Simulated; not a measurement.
# Calculated records

## Pt(111) / 6.0 Å vacuum / Rh(111) under bias

The cell holds 23 atoms: 11 Pt and 12 Rh. Its edges and angles: a = 2.773 Å, b = 2.773 Å, c = 65.356 Å, α = 90.0°, β = 90.0°, γ = 120.0°. It derives from Pt and Rh. Regions: left lead, 11 atoms (11 Pt); right lead, 12 atoms (12 Rh). Vacuum lies along c.

| Quantity | Value |
| --- | --- |
| method | plane-wave DFT, PBEsol, PAW files; density and current solved under bias between two reservoirs (Landauer), atoms on ideal sites; PAW set soft_1 (and 1 further level or step) |
| program | unnamed code |
| settings of one run | cutoff 420 eV, 8×8×1 k-mesh, Fermi-Dirac occupations, smearing width 0.1 eV, left face Pt(111), right face Rh(111), gap 6 A, plane to plane, PAW set soft 1 |
| cost | 2 runs, 17 min in all on 4 threads of Arm Neoverse V1, shared host (the runs of this entry) |
| notes | The program’s warnings: xc potential rough in thin density. Spin-orbit coupling is left out, which matters for Pt. |
| conductance at 0 V | 7.1e12 S/m² |
| current density at -1.6 V | -1.25e13 A/m² |
| current density at -0.8 V | -6.50e12 A/m² |
| current density at 0.8 V | 7.85e12 A/m² |
| current density at 1.6 V | 1.58e13 A/m² |
| voltage drop at 1.6 V | 1.59 V |

The junction passes 1.6e13 A/m² at 1.6 V and has a conductance of 7.1e12 S/m² at 0 V. With 0.0061 G0 per surface cell the junction is in the tunnelling regime.

[Hosts, paths, dates, database ids (printed as entryN), source tags and the programs' standing remarks are cut or masked in the printed files.]
